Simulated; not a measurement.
# Quasiparticle gap of AsP (honeycomb bilayer)

Wanted: the gap of AsP (honeycomb bilayer) with a many-body correction, and the time that it takes.

Program: an electronic-structure code. Level of theory: PBE, then G0W0 on it, plane waves, PAW. Results are calculated unless marked as measured.

## Step 1: The structure

The cell holds 4 atoms: 2 P and 2 As. Its edges and angles: a = 3.440 Å, b = 3.440 Å, c = 39.100 Å, α = 90.0°, β = 90.0°, γ = 120.0°. Regions: layer 1 (PAs-hc), 2 atoms (1 P and 1 As); layer 2 (PAs-hc), 2 atoms (1 P and 1 As). Vacuum lies along c.

Coordinates:

```cif
data_structure
_symmetry_space_group_name_H-M 'P 1'
_symmetry_Int_Tables_number 1
_cell_length_a 3.4400
_cell_length_b 3.4400
_cell_length_c 39.1000
_cell_angle_alpha 90.000
_cell_angle_beta 90.000
_cell_angle_gamma 120.000
_cell_volume 400.70
loop_
_atom_site_label
_atom_site_type_symbol
_atom_site_fract_x
_atom_site_fract_y
_atom_site_fract_z
_atom_site_occupancy
P1 P 0.33333 0.66667 0.45780 1
As2 As 0.66667 0.33333 0.42404 1
P3 P 0.00000 0.00000 0.57596 1
As4 As 0.66667 0.33333 0.54220 1
```

The start is a generated structure, not a measured one. At the settings of the band run the largest force is still 0.11 eV/Å. The default PAW set here is soft_2. Its files were made with PBE. The Coulomb interaction is cut off across the vacuum.

## Step 2: Relaxing the structure

The structure is relaxed first.

This step: DFT, PBE-D3(BJ), plane waves, PAW.

Input file input.yaml:

```yaml
crystal:
  lattice:
    - [3.44, 0.0, 0.0]
    - [-1.72, 2.979127389, 0.0]
    - [0.0, 0.0, 39.1]
  atoms:
    - { symbol: P, position: [0.3333333333, 0.6666666667, 0.4578005116] }
    - { symbol: As, position: [0.6666666667, 0.3333333333, 0.4240409208] }
    - { symbol: P, position: [0.0, 0.0, 0.5759590792] }
    - { symbol: As, position: [0.6666666667, 0.3333333333, 0.5421994884] }
  periodic: [true, true, false]
kpoints:
  mp_grid: { grid: [9, 9, 1] }
hamiltonian:
  xc: pbe
  dispersion: d3bj
scf:
  occupations: { method: fermi_dirac, width: 0.02 }
relax:
  f_tol: 0.01
  max_steps: 100
  cell: {}
```

Command:

```bash
$ dft run input.yaml --threads 4 --pin off --max-ram 17510MiB --backend cpu --events-out ev --progress --plain --runs-dir out
```

Numbers of over 12 decimals in the logs are rounded to 6 here.

Log:

```text
Engine: dft, aarch64-unknown-linux-gnu
Pseudopotentials: kind: paw
Pseudopotential: P, paw, valence charge 5, recommended cutoff 420 eV (normal), P.paw
Pseudopotential: As, paw, valence charge 15, recommended cutoff 420 eV (normal), As.paw
Functional definition: PBE
  parameter kappa = 0.804
  parameter beta = 0.066725
  exchange = pbe_x(kappa = kappa, mu = beta*pi^2/3)
  correlation = pbe_c(beta = beta)
Crystal: 4 atoms, lattice volume = 400.705 Å³
Basis set: ecut = 420 eV, 7799 PW (Γ), exchange–correlation on 48×48×540 points (8 copies of the dense FFT grid, shifted against one another)
Bands: 24, of which v1, the nominal top of the filled ones, is band 20 counted from 1 (19 counted from 0)
Symmetry: 6 space group operations
Space group: P3m1 (ITA 156), of the structure as read, at distance tolerance 7.4e-5 Å
k-points: 12 of 81 (time reversal used)
Non-local potential: P, projectors of the file, l = 0: 2, l = 1: 2, l = 2: 2
Non-local potential: As, projectors of the file, l = 0: 2, l = 1: 2, l = 2: 3, l = 3: 1
PAW form: soft (Blöchl's): semilocal exchange-correlation on the pseudo side does not see the compensation charge
PAW one-centre angular grid: P, 110 points (default); XC on 64 Gauss nodes
PAW one-centre angular grid: As, 590 points (default); XC on 64 Gauss nodes
Initial density: superposition of atomic densities (neutral atoms: chi_scale 0, normalization atom), corrected by the library's trained network
Initial wavefunctions: pseudopotential atomic-orbital guess
Functional: x = pbe(κ = 0.804, μ = 0.219515), c = pbe(β = 0.066725)
SCF iter   1: F=—  HF=-11224.471047 eV  |F-HF|=—  |Δ(HF+E_count)|=         —  Δρ=1.11e-3  dr2=1.02e-1  ethr=1.77e-3  ⟨swp⟩=11.8  Hψ=1895  notcnv=0
preconditioner: auto → Resta (q_TF=auto, 1.858 Å⁻¹)  ε∞=2.0  [insulator: Δε(μ)=1.092 eV  Ē_g=8.510 eV  σ=0.020 eV  W_gap=1.00  n_scr=22 (ndim 8)  ℏωp=8.3 eV  f_vac=0.744  D(μ)=0.00/eV (n_scr^D=0)  ε∞_Penn≈2.0  vacuum switching on, ρ_ref=5.3e-3 e/Å³]
SCF iter   2: F=—  HF=-11224.474901 eV  |F-HF|=—  |Δ(HF+E_count)|=   3.85e-3  Δρ=2.07e-3  dr2=1.67e-1  ethr=2.56e-4  ⟨swp⟩=4.1  Hψ=612  notcnv=0
SCF iter   3: F=—  HF=-11224.457638 eV  |F-HF|=—  |Δ(HF+E_count)|=   1.73e-2  Δρ=5.99e-4  dr2=3.12e-3  ethr=2.56e-4  ⟨swp⟩=3.2  Hψ=457  notcnv=0
SCF iter   4: F=—  HF=-11224.457365 eV  |F-HF|=—  |Δ(HF+E_count)|=   2.73e-4  Δρ=2.24e-4  dr2=6.66e-4  ethr=7.79e-6  ⟨swp⟩=2.9  Hψ=597  notcnv=0
SCF iter   5: F=—  HF=-11224.457468 eV  |F-HF|=—  |Δ(HF+E_count)|=   1.03e-4  Δρ=1.69e-4  dr2=4.27e-4  ethr=1.67e-6  ⟨swp⟩=2.6  Hψ=448  notcnv=0
SCF iter   6: F=—  HF=-11224.457457 eV  |F-HF|=—  |Δ(HF+E_count)|=   1.14e-5  Δρ=8.34e-5  dr2=5.55e-5  ethr=1.07e-6  ⟨swp⟩=2.0  Hψ=326  notcnv=0
SCF iter   7: F=—  HF=-11224.457433 eV  |F-HF|=—  |Δ(HF+E_count)|=   2.32e-5  Δρ=2.48e-5  dr2=6.32e-6  ethr=1.39e-7  ⟨swp⟩=2.2  Hψ=403  notcnv=0
SCF iter   8: F=—  HF=-11224.457435 eV  |F-HF|=—  |Δ(HF+E_count)|=   1.59e-6  Δρ=4.84e-6  dr2=1.14e-7  ethr=1.58e-8  ⟨swp⟩=2.7  Hψ=464  notcnv=0
SCF iter   9: F=-11224.457435 eV  HF=-11224.457435 eV  |F-HF|=3.34e-8  |Δ(HF+E_count)|=   9.51e-8  Δρ=1.45e-6  dr2=3.23e-8  ethr=2.50e-10  ⟨swp⟩=6.5  Hψ=1282  notcnv=0
SCF 1 converged in 9 iterations: F = -11224.457435 eV  dr2 = 3.23e-8
  greatest PAW one-centre occupation: 0.999 electrons in one spin orbital (limit 2), on the As atom at site 3 (counted from 0), in its partial waves of l = 2
relax step   1: F+E_penalty+E_count = -11224.45743499 eV  Δ(F+E_penalty+E_count) = +0.000e0 eV  max|allowed force component| = 4.641e-2 eV/Å  Δτ_max = 0.0000 Å  P = -0.569 N/m  Ω = 400.705 Å³  fix = [c, alpha, beta]  reactions: c +0.000 N/m  (9 SCF iters, dr2 threshold 1.00e-7 eV, accepted)
[...]
relax step   2: F+E_penalty+E_count = -11224.47425463 eV  Δ(F+E_penalty+E_count) = -1.682e-2 eV  max|allowed force component| = 1.352e-1 eV/Å  Δτ_max = 0.1919 Å  P = +0.359 N/m  Ω = 397.379 Å³  energy of the carried Pulay correction = +8.968e-5 eV  fix = [c, alpha, beta]  reactions: c +0.000 N/m  (8 SCF iters, dr2 threshold 3.19e-7 eV, accepted)
[...]
relax step   3: F+E_penalty+E_count = -11224.47636605 eV  Δ(F+E_penalty+E_count) = -2.111e-3 eV  max|allowed force component| = 3.333e-2 eV/Å  Δτ_max = 0.0293 Å  P = +0.141 N/m  Ω = 400.033 Å³  energy of the carried Pulay correction = +1.804e-5 eV  fix = [c, alpha, beta]  reactions: c +0.000 N/m  (7 SCF iters, dr2 threshold 4.00e-7 eV, accepted)
[...]
relax step   4: F+E_penalty+E_count = -11224.47644937 eV  Δ(F+E_penalty+E_count) = -8.333e-5 eV  max|allowed force component| = 1.120e-2 eV/Å  Δτ_max = 0.0053 Å  P = +0.049 N/m  Ω = 400.297 Å³  energy of the carried Pulay correction = +1.095e-5 eV  fix = [c, alpha, beta]  reactions: c +0.000 N/m  (6 SCF iters, dr2 threshold 6.94e-8 eV, accepted)
[...]
relax step   5: F+E_penalty+E_count = -11224.47646283 eV  Δ(F+E_penalty+E_count) = -1.346e-5 eV  max|allowed force component| = 5.492e-4 eV/Å  Δτ_max = 0.0030 Å  P = +0.002 N/m  Ω = 400.539 Å³  energy of the carried Pulay correction = +4.459e-6 eV  fix = [c, alpha, beta]  reactions: c +0.000 N/m  (7 SCF iters, dr2 threshold 7.83e-9 eV, accepted)
[...]
relax step   6: F+E_penalty+E_count = -11224.47646041 eV  Δ(F+E_penalty+E_count) = +2.426e-6 eV  max|allowed force component| = 5.465e-4 eV/Å  Δτ_max = 0.0000 Å  P = +0.002 N/m  Ω = 400.539 Å³  fix = [c, alpha, beta]  reactions: c +0.000 N/m  stress off target by 1.89e-3 N/m on what of the cell is left free  SCF on the basis re-selected at this cell (its energy is not comparable with the rows above)  (9 SCF iters)
basis re-selected at this cell: Δ(F+E_penalty+E_count) = +2.426e-6 eV, ΔP = +0.000 N/m vs the last step (what re-selecting the basis moved, of the pressure what is left beyond the Pulay correction that the steps carried, after the strain that the cell walked since its last selection, with what the two solves' SCF thresholds leave and, on support functions, any second-order correction that the steps lacked; it is no m [...]
SCF converged after 9 iterations
Free energy (F): -11224.476460 eV
Harris-Foulkes:  -11224.476460 eV  (|F-HF|=8.91e-11)
Internal energy: -11224.476460 eV  (E = F + TS)
E sigma→0 (E₀):  -11224.476460 eV
Entropy (-TS):   -0.000000 eV (-0.000 meV/atom)
Fermi energy:    -4.624116 eV
--- Per-component energies (eV) ---
  E_band       = -1035.498455
  E_kinetic    = 342.930174
  E_local      = -106016.934595  (includes V_loc(G=0)·N_el)
  E_nonlocal   = -1272.756822
  E_hartree    = 52869.362516
  E_xc         = -279.764934
  E_vxc        = -277.658104  (∫ρ·V_xc dr)
  E_paw        = -4808.312070  (= ΣΔE_a)
  E_vpaw       = 450.195789  (= ΣTr[D̂ρ^β])
  E_aug_tail   = 0.000023  (compensation charges beyond the density's cutoff)
  E_ewald      = 47942.126211
  E_disp       = -1.126963  (pairwise vdW)
  E_smearing   = -0.000000  (= −TS)
  E_closure    = -0.000000  (closes the sum)
  Σ components = -11224.476460   (vs F -11224.476460, Δ=0.00e0)
--- Forces (eV/Å), atoms counted from 1 ---
  atom   1  P      0.00000000     0.00000000     0.00030823
  atom   2  As     0.00000000     0.00000000     0.00022599
  atom   3  P      0.00000000     0.00000000     0.00001232
  atom   4  As     0.00000000    -0.00000000    -0.00054653
  max |Σ_I F_I| component: 6.02e-10 eV/Å
--- 2D stress c σ (N/m, compression-positive) ---
        0.001889       0.000000       0.000000
        0.000000       0.001889       0.000000
        0.000000       0.000000       0.000000
  P = ½ c Tr σ = 0.0019 N/m
--- Relaxed structure (5 steps of the walk, 5 accepted, 1 SCFs on fresh bases) ---
  F+E_penalty+E_count = -11224.47646041 eV   max|allowed force component| = 5.465e-4 eV/Å   (the final SCF, on the basis selected at the relaxed cell)
  cell:  # Å, volume = 400.5386 Å³
    - [3.439287, 0, 0]
    - [-1.719644, 2.978510, 0]
    - [0, 0, 39.1]
  atoms:
    - { symbol: P, position: [0.333333, 0.666667, 0.463089] }
    - { symbol: As, position: [0.666667, 0.333333, 0.429332] }
    - { symbol: P, position: [-2.3129646347434483e-17, -1.8503717076008884e-17, 0.570615] }
    - { symbol: As, position: [0.666667, 0.333333, 0.536964] }
```

Elapsed: 13 s, on 4 threads of Arm Neoverse V2, shared host; peak memory 0.63 GiB; 48 s of CPU time.

Step by step:

```
step  energy less that of the first step (eV)  largest force component (eV/Å)  volume (Å³)
   1                                   0.0000                          0.0464       400.70
   2                                  -0.0168                          0.1352       397.38
   3                                  -0.0189                          0.0333       400.03
   4                                  -0.0190                          0.0112       400.30
   5                                  -0.0190                          0.0005       400.54
  6*                                  -0.0190                          0.0005       400.54
```

Relaxation steps marked * repeat the geometry before them on a plane-wave basis chosen anew for their cell, so energy and pressure can jump there.

Forces are held to the 6 operations that the run works with; a distortion that breaks them can't arise in this run.

```
cell as run  before  after  change
      a (Å)   3.440  3.439  -0.0 %
      b (Å)   3.440  3.439  -0.0 %
```

The atoms that moved most (Å, along periodic axes as changes of fractional coordinates times the final cell, across vacuum about the mean position):

```
atom     dx     dy      dz  length
  P3  0.000  0.000  -0.209   0.209
 As2  0.000  0.000   0.207   0.207
  P1  0.000  0.000   0.207   0.207
 As4  0.000  0.000  -0.205   0.205
```

The relaxed structure:

```xyz
4
Lattice="3.4393 0.0000 0.0000 -1.7196 2.9785 0.0000 0.0000 0.0000 39.1000" Properties=species:S:1:pos:R:3
P     0.0000    1.9857   18.1068
As    1.7196    0.9928   16.7869
P     0.0000    0.0000   22.3110
As    1.7196    0.9928   20.9953
```

## Step 3: Bands along the symmetry lines

Levels along a band path and on the mesh show where this functional puts the band edges.

This step: DFT, PBE, plane waves, PAW.

The cell differs from the one that the last finished run ended in (c 39.100 → 34.200 Å).

Input file input.yaml:

```yaml
crystal:
  lattice:
    - [3.4392873884, 0.0, 0.0]
    - [-1.7196436942, 2.9785102493, 0.0]
    - [0.0, 0.0, 34.2]
  atoms:
    - { symbol: P, position: [0.3333333333, 0.6666666667, 0.4578310758] }
    - { symbol: As, position: [0.6666666667, 0.3333333333, 0.4192374731] }
    - { symbol: P, position: [0.0, 0.0, 0.5807625269] }
    - { symbol: As, position: [0.6666666667, 0.3333333333, 0.5422908274] }
  periodic: [true, true, false]
kpoints:
  mp_grid: { grid: [6, 6, 1] }
  band_path:
    path:
      - [0, 0, 0]
      - [0.5, 0, 0]
      - [0.3333333333333, 0.3333333333333, 0]
      - [0, 0, 0]
    npoints: 10
hamiltonian:
  xc: pbe
scf:
  occupations: { method: fermi_dirac, width: 0.02 }
  n_extra_bands: 5
output:
  eigenvalues: true
  forces: true
  stress: true
  write_density: true
  write_potential: true
  elf: true
  volumetric_format: npy
```

Log:

```text
[...]
Crystal: 4 atoms, lattice volume = 350.343 Å³
Basis set: ecut = 420 eV, 6823 PW (Γ), exchange–correlation on 48×48×480 points (8 copies of the dense FFT grid, shifted against one another)
Bands: 25, of which v1, the nominal top of the filled ones, is band 20 counted from 1 (19 counted from 0)
Symmetry: 6 space group operations
[...]
k-points: 7 of 36 (time reversal used)
[...]
SCF iter   1: F=—  HF=-11223.326778 eV  |F-HF|=—  |Δ(HF+E_count)|=         —  Δρ=1.43e-3  dr2=1.94e-1  ethr=1.77e-3  ⟨swp⟩=12.1  Hψ=1203  notcnv=0
[...]
SCF iter   9: F=-11223.307197 eV  HF=-11223.307197 eV  |F-HF|=2.30e-9  |Δ(HF+E_count)|=   2.81e-7  Δρ=1.28e-6  dr2=8.39e-9  ethr=2.50e-10  ⟨swp⟩=19.4  Hψ=1789  notcnv=0
SCF 1 converged in 9 iterations: F = -11223.307197 eV  dr2 = 8.39e-9
[...]
NSCF: frozen V_eff on 31 k-points
SCF converged after 9 iterations
Free energy (F): -11223.307197 eV
[...]
Internal energy: -11223.307197 eV  (E = F + TS)
E sigma→0 (E₀):  -11223.307197 eV
Entropy (-TS):   -0.000000 eV (-0.000 meV/atom)
Fermi energy:    -4.657209 eV
[...]
--- Forces (eV/Å), atoms counted from 1 ---
  atom   1  P      0.00000000     0.00000000    -0.09950484
  atom   2  As     0.00000000     0.00000000    -0.06627169
  atom   3  P      0.00000000     0.00000000     0.05742943
  atom   4  As     0.00000000    -0.00000000     0.10833626
  max |Σ_I F_I| component: 1.08e-5 eV/Å
--- 2D stress c σ (N/m, compression-positive) ---
        2.077651      -0.000000       0.000000
       -0.000000       2.077651       0.000000
        0.000000       0.000000       0.000000
  P = ½ c Tr σ = 2.0777 N/m
--- Band table (eV; the first three rows and the last of 7) ---
  k-point 0: bands = [... 16 lower, -6.0266, -5.5687, -5.5687, -5.0050, -3.1584, -2.4599 (-2.4599°), -2.2656, -2.2656, ... 1 higher]
  k-point 1: bands = [... 16 lower, -6.7523, -6.7284, -6.2849, -4.9852, -3.3656, -2.8265, -1.5612 (-1.5612°), -1.1307, ... 1 higher]
  k-point 2: bands = [... 16 lower, -7.6932, -7.2209, -6.7191, -6.0375, -4.3304, -3.3407, -1.9447, -1.2716, ... 1 higher]
  k-point 6: bands = [... 16 lower, -8.2842, -7.9949, -7.4235, -7.2136, -4.0472, -3.4201, -1.3420, -0.8642, ... 1 higher]
  ° read free of the cell's end (the report's vacuum.weakly_bound_levels)
```

Elapsed: 3.6 s, on 4 threads; peak memory 0.62 GiB.

Reading the cycles: dr2 is the Hartree energy of the density residual (eV), the measure of convergence; HF is the Harris–Foulkes estimate of the energy, which meets the free energy F at convergence.

This step gave:

```yaml
filled_bands: 20
gap: 0.5473 eV
valence_top_at: k = (0.067, 0.067, 0.000)
conduction_bottom_at: k = (0.350, 0.000, 0.000)
least_direct_gap: 1.459 eV
cell_height: 34.2 Å
thickness_between_outer_atoms: 5.524 Å
ionisation_potential_top_face: 5.373 eV
electron_affinity_top_face: 4.826 eV
```

Over mesh and path the gap is 0.547 eV, from k = (0.067, 0.067, 0.000) to k = (0.350, 0.000, 0.000). The least direct gap found is 1.459 eV, at k = (0.250, 0.000, 0.000).

The electronic bands at the labelled points (eV, zero at the top of the highest nominally filled band):

```
  point  band 17  band 18  band 19  band 20  band 21  band 22  band 23  band 24
      Γ    -1.13    -0.68    -0.68    -0.11     1.73     2.43     2.63     2.63
halfway    -2.38    -1.91    -1.66    -0.53     0.92     1.67     3.58     3.60
      M    -3.16    -2.70    -2.68    -1.99     0.86     1.26     2.40     2.91
halfway    -3.89    -3.18    -2.59    -1.97     1.52     2.05     2.91     3.09
      K    -3.39    -3.10    -2.53    -2.32     0.85     1.47     3.55     4.03
halfway    -3.55    -3.12    -1.55    -0.58     2.04     2.43     3.04     3.27
      Γ    -1.13    -0.68    -0.68    -0.11     1.73     2.43     2.63     2.63
```

Valence density in the ca plane at fractional y = 0.333, with atoms of As within 0.2 Å of it. It is the smooth field of the valence electrons, not physical close to the nuclei.

Values in e/Å³, 5 rows by 16 columns, each cell a mean:
```
 0  0  0  0  0  0  0  2  1  0  0  2  1  0  0  0
 0  0  0  0  0  0  0 16  2  0  0 13  5  0  0  0
 0  0  0  0  0  0  0  3  1  0  0  2  1  0  0  0
 0  0  0  0  0  0  0  0  0  0  0  0  0  0  0  0
 0  0  0  0  0  0  0  0  0  0  0  0  0  0  0  0
```
Columns run along c (16.0 Å, from fractional 0.20 to 0.67 of the cell), rows up along a (3.4 Å). Atoms in or near the plane, at fractional coordinates: As at (0.42, 0.67), As at (0.54, 0.67).

ELF in the ca plane at fractional y = 0.333, with atoms of As within 0.2 Å of it. It is the smooth field of the valence electrons, not physical close to the nuclei.

Ten even steps from '0' (0.00) to '9' (0.90), each cell a mean:
```
00000000000000136887766654311577666654321000
00000000000001369997545542004886445531000000
00000000000002589996323431005984324420000000
00000000000001479997324431005985235421000000
00000000000001258998656643102787666542110000
00000000000000024677666766421366667766542100
00000000000000000112345677741012356778874200
00000000000000000001135678851001245678875210
00000000000000001344556777631134566777753100
```
Columns run along c (16.0 Å, from fractional 0.20 to 0.67 of the cell), rows up along a (3.4 Å). Atoms in or near the plane, at fractional coordinates: As at (0.42, 0.67), As at (0.54, 0.67).

(Part 1 of 2 ends here.)

[Paths, hosts, dates, memory and timing lines, banners, echoed tables and standing remarks are left out of the program output.]

[Logs are printed without paths, hosts, clocks, repeated set-up lines and the standing remarks that a program may print on its own settings, such as how far it seeks lower states.]

[Runs of the session that timed out or met a known fault of the program may be left out.]

[Cells called generated may have been cut or substituted from an entry of the Crystallography Open Database or the Materials Project.]

[Hosts, paths, dates, database ids (printed as entryN), source tags and the programs' standing remarks are cut or masked in the printed files.]
